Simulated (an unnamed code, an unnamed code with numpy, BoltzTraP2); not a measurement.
# Carriers in Li3SI (invented, antiperovskite type), part 3 of 4

How do electrons and holes move in Li3SI (invented, antiperovskite type)? Find the band edges, their curvature and the transport coefficients against doping.

unnamed code; DFT LDA, scalar-relativistic, plane waves, PAW.

So far, gap on the ground-state mesh (eV): step 2 (a first look on a coarse mesh) 2.68; step 3 (relaxing cell and atoms, k-mesh 6×6×6, smearing width 0.02 eV) 3.23; step 7 (k-mesh 6×6×6, smearing width 0.01 eV, other band count) 3.23.

**8. Boltzmann transport at constant relaxation time**

Boltzmann transport with one relaxation time: doping only moves the chemical potential, and τ drops out of the Seebeck and Hall coefficients.

This step: DFT LDA, scalar-relativistic, plane waves, PAW (unnamed code with numpy post-processing).

Numbers from this step:

```yaml
hole_density_of_states_mass_at_300_k: 3.06 m_e, all valleys
electron_density_of_states_mass_at_300_k: 0.716 m_e, all valleys; rough where light
gap_used: 3.225 eV
```

Rigid bands, constant relaxation time; rows that the mesh does not resolve are left out; x, y and z agree. Transport, by row, the first 40 of 48 rows:

```
T (K)  doping (cm^-3, + holes)  mu - E_VBM (eV)  S x (uV/K)  sigma/tau x (1/(Ω m s))  kappa_e/tau x (W/(m K s))  S² sigma/tau x (W/(m K² s))  R_H, B along z (cm³/C)  Lorenz number (1e-8 V²/K²)  conductivity mass (m_e)  minority/majority carriers  mean S with tau ~ 1/DOS (uV/K)
  300                 -1.00e21            3.661         -25                  6.55e19                    4.80e14                      4.10e10                -0.00557                        2.45                     0.43                    4.30e-63                              -9
  300                 -3.00e20            3.436       -50.1                  2.30e19                    1.60e14                      5.78e10                 -0.0188                        2.32                    0.368                    8.60e-59                           -29.3
  300                 -1.00e20            3.326       -95.5                  8.19e18                    5.30e13                      7.47e10                 -0.0567                        2.16                    0.344                    1.80e-56                           -61.7
  300                 -3.00e19             3.26      -171.6                  2.54e18                    1.51e13                      7.48e10                  -0.189                        1.98                    0.333                    7.70e-55                          -128.6
  300                 -1.00e19             3.22      -256.7                  8.57e17                    4.87e12                      5.65e10                  -0.567                        1.89                    0.329                    1.10e-53                          -209.7
  300                 -3.00e18            3.185      -356.9                  2.58e17                    1.44e12                      3.29e10                   -1.89                        1.86                    0.328                    1.40e-52                          -307.9
  300                 -1.00e18            3.156      -450.5                  8.61e16                    4.77e11                      1.75e10                   -5.67                        1.85                    0.327                    1.30e-51                          -400.9
  300                 -1.00e17            3.096      -648.4                  8.62e15                    4.76e10                       3.62e9                   -56.7                        1.84                    0.327                    1.30e-49                          -598.6
  300                  1.00e17           0.1863       850.7                  3.52e15                    1.94e10                       2.55e9                      57                        1.84                    0.799                    1.30e-49                           784.6
  300                  1.00e18           0.1267       652.3                  3.52e16                    1.94e11                      1.50e10                     5.7                        1.84                      0.8                    1.30e-51                           586.4
  300                  3.00e18           0.0982       557.8                  1.06e17                    5.83e11                      3.29e10                     1.9                        1.84                      0.8                    1.50e-52                             492
  300                  1.00e19           0.0667       454.5                  3.52e17                    1.94e12                      7.27e10                   0.569                        1.84                    0.801                    1.30e-53                           389.5
  300                  3.00e19           0.0372       361.1                  1.05e18                    5.82e12                      1.37e11                   0.189                        1.84                    0.803                    1.40e-54                             298
  300                  1.00e20           0.0024       261.4                  3.48e18                    1.94e13                      2.38e11                  0.0564                        1.86                    0.809                    1.10e-55                           203.8
  300                  3.00e20          -0.0359         176                  1.02e19                    5.92e13                      3.17e11                  0.0185                        1.93                    0.827                    8.20e-57                           127.2
  300                  1.00e21          -0.0976        98.7                  3.15e19                    2.06e14                      3.07e11                 0.00528                        2.18                    0.893                    2.30e-58                            52.5
  600                 -1.00e21            3.654       -49.1                  6.51e19                    9.18e14                      1.57e11                -0.00555                        2.35                    0.433                    9.80e-32                           -18.7
  600                 -3.00e20            3.424       -95.5                  2.25e19                    2.90e14                      2.05e11                 -0.0188                        2.15                    0.376                    2.80e-29                           -58.4
  600                 -1.00e20            3.304      -163.2                  7.92e18                    9.42e13                      2.11e11                 -0.0568                        1.98                    0.356                    8.60e-28                          -117.8
  600                 -3.00e19            3.216        -255                  2.43e18                    2.75e13                      1.58e11                  -0.189                        1.89                    0.348                    1.60e-26                          -204.7
  600                 -1.00e19            3.152        -346                  8.17e17                    9.08e12                      9.77e10                  -0.568                        1.85                    0.345                    1.60e-25                          -293.9
  600                 -3.00e18            3.087      -448.4                  2.46e17                    2.71e12                      4.94e10                   -1.89                        1.84                    0.344                    1.90e-24                          -395.7
  600                 -1.00e18            3.029      -542.7                  8.20e16                    9.03e11                      2.41e10                   -5.68                        1.84                    0.344                    1.70e-23                          -489.8
  600                 -1.00e17             2.91      -740.9                  8.20e15                    9.02e10                       4.50e9                   -56.8                        1.83                    0.344                    1.70e-21                          -687.9
  600                  1.00e17           0.4383       953.4                  3.03e15                    3.40e10                       2.75e9                    52.1                        1.87                     0.93                    1.70e-21                           881.5
  600                  1.00e18           0.3192         755                  3.03e16                    3.40e11                      1.73e10                    5.21                        1.87                     0.93                    1.70e-23                           683.1
  600                  3.00e18           0.2624       660.4                  9.09e16                    1.02e12                      3.96e10                    1.74                        1.87                     0.93                    1.90e-24                           588.5
  600                  1.00e19           0.1999       556.8                  3.03e17                    3.40e12                      9.38e10                   0.521                        1.87                    0.931                    1.70e-25                           484.9
  600                  3.00e19           0.1425       462.6                  9.06e17                    1.02e13                      1.94e11                   0.173                        1.88                    0.933                    1.90e-26                           390.8
  600                  1.00e20           0.0782       360.4                  3.00e18                    3.40e13                      3.90e11                  0.0517                        1.89                    0.939                    1.60e-27                             289
  600                  3.00e20           0.0156       270.1                  8.84e18                    1.02e14                      6.45e11                  0.0169                        1.92                    0.956                    1.60e-28                           199.2
  600                  1.00e21          -0.0647       180.6                  2.77e19                    3.32e14                      9.04e11                 0.00472                           2                     1.02                    1.00e-29                           108.7
  900                 -1.00e21            3.641       -73.5                  6.40e19                    1.31e15                      3.46e11                -0.00556                        2.27                     0.44                    4.30e-21                           -30.6
  900                 -3.00e20            3.403        -134                  2.18e19                    4.02e14                      3.91e11                 -0.0189                        2.05                    0.388                    3.10e-19                           -86.4
  900                 -1.00e20            3.266      -211.2                  7.61e18                    1.32e14                      3.39e11                 -0.0568                        1.92                     0.37                    5.50e-18                          -159.2
  900                 -3.00e19            3.153        -308                  2.32e18                    3.90e13                      2.21e11                   -0.19                        1.86                    0.364                    7.90e-17                          -253.4
  900                 -1.00e19            3.062      -400.5                  7.80e17                    1.29e13                      1.25e11                  -0.569                        1.84                    0.362                    7.70e-16                          -345.1
  900                 -3.00e18            2.966      -503.5                  2.34e17                    3.87e12                      5.94e10                    -1.9                        1.84                    0.361                    8.70e-15                          -447.8
  900                 -1.00e18             2.88        -598                  7.82e16                    1.29e12                      2.79e10                   -5.69                        1.83                    0.361                    7.90e-14                          -542.2
  900                 -1.00e17            2.701      -796.3                  7.82e15                    1.29e11                       4.96e9                   -56.9                        1.83                     0.36                    8.00e-12                          -740.4
```

Mean of the diagonal. The Seebeck coefficient by p-type doping:

```
p-type doping (cm^-3)  300 K (μV/K)  600 K (μV/K)  900 K (μV/K)
               1.0e17           851           953          1017
               1.0e18           652           755           819
               3.0e18           558           660           724
               1.0e19           454           557           620
               3.0e19           361           463           526
               1.0e20           261           360           423
               3.0e20           176           270           330
               1.0e21          98.7           181           234
```

The density of states has structure finer than the step of the table below, so its rows give means over 0.25 eV, whole bins alone (the curve runs from -1.5 to 4.7 eV). Peaks (eV: height): -1.380: 7.19, -1.060: 4.80, -0.300: 7.69.

Density of states against energy, zero at the valence-band maximum; means over each step:

energy (eV), density of states (states/eV/cell) and a bar:
```
    -1.25       4.43 ##########################
    -1.00       3.71 ######################
    -0.75       3.74 ######################
    -0.50       4.86 #############################
    -0.25       5.09 ##############################
     0.00       0.53 ###
     0.25       0.00 
     0.50       0.00 
     0.75       0.00 
     1.00       0.00 
     1.25       0.00 
     1.50       0.00 
     1.75       0.00 
     2.00       0.00 
     2.25       0.00 
     2.50       0.00 
     2.75       0.00 
     3.00       0.00 
     3.25       0.07 
     3.50       0.27 ##
     3.75       0.47 ###
     4.00       0.78 #####
     4.25       1.26 #######
     4.50       2.25 #############
```

Settings: bands on 12×12×12 points, 599 star functions (5 a point), sums on 77×77×77; no shift of the gap.

The thermal density-of-states mass of electrons, 0.72 mₑ, agrees with 0.70 mₑ from the curvature and the valley count.

Measured cost of this study's runs, whether or not they are used above (unnamed code, LDA, Li3SI, 5 atoms, cutoff 420 eV), all on 4 threads of Arm Neoverse V2, shared host:

| run | k-mesh | dense mesh | runs | wall time |
| --- | --- | --- | --- | --- |
| SCF | 4×4×4 | – | 1 | 0.55 s |
| cell relaxation | 6×6×6 | – | 3 | 1.3 to 6.3 s each |
| SCF, dense-mesh levels and bands, from a saved state | 6×6×6 | 12×12×12 | 1 | 2.5 s |
| SCF and states at listed k-points, from a saved state | 6×6×6 | – | 1 | 3.4 s |

(Continued in part 4 of 4.)

[Launcher and loader lines and one remark on files are left out of these logs.]

[Logs are printed without paths, hosts, clocks, repeated set-up lines and the standing remarks that a program may print on its own settings, such as how far it seeks lower states.]

[Hosts, paths, dates, database ids (printed as entryN), source tags and the programs' standing remarks are cut or masked in the printed files.]
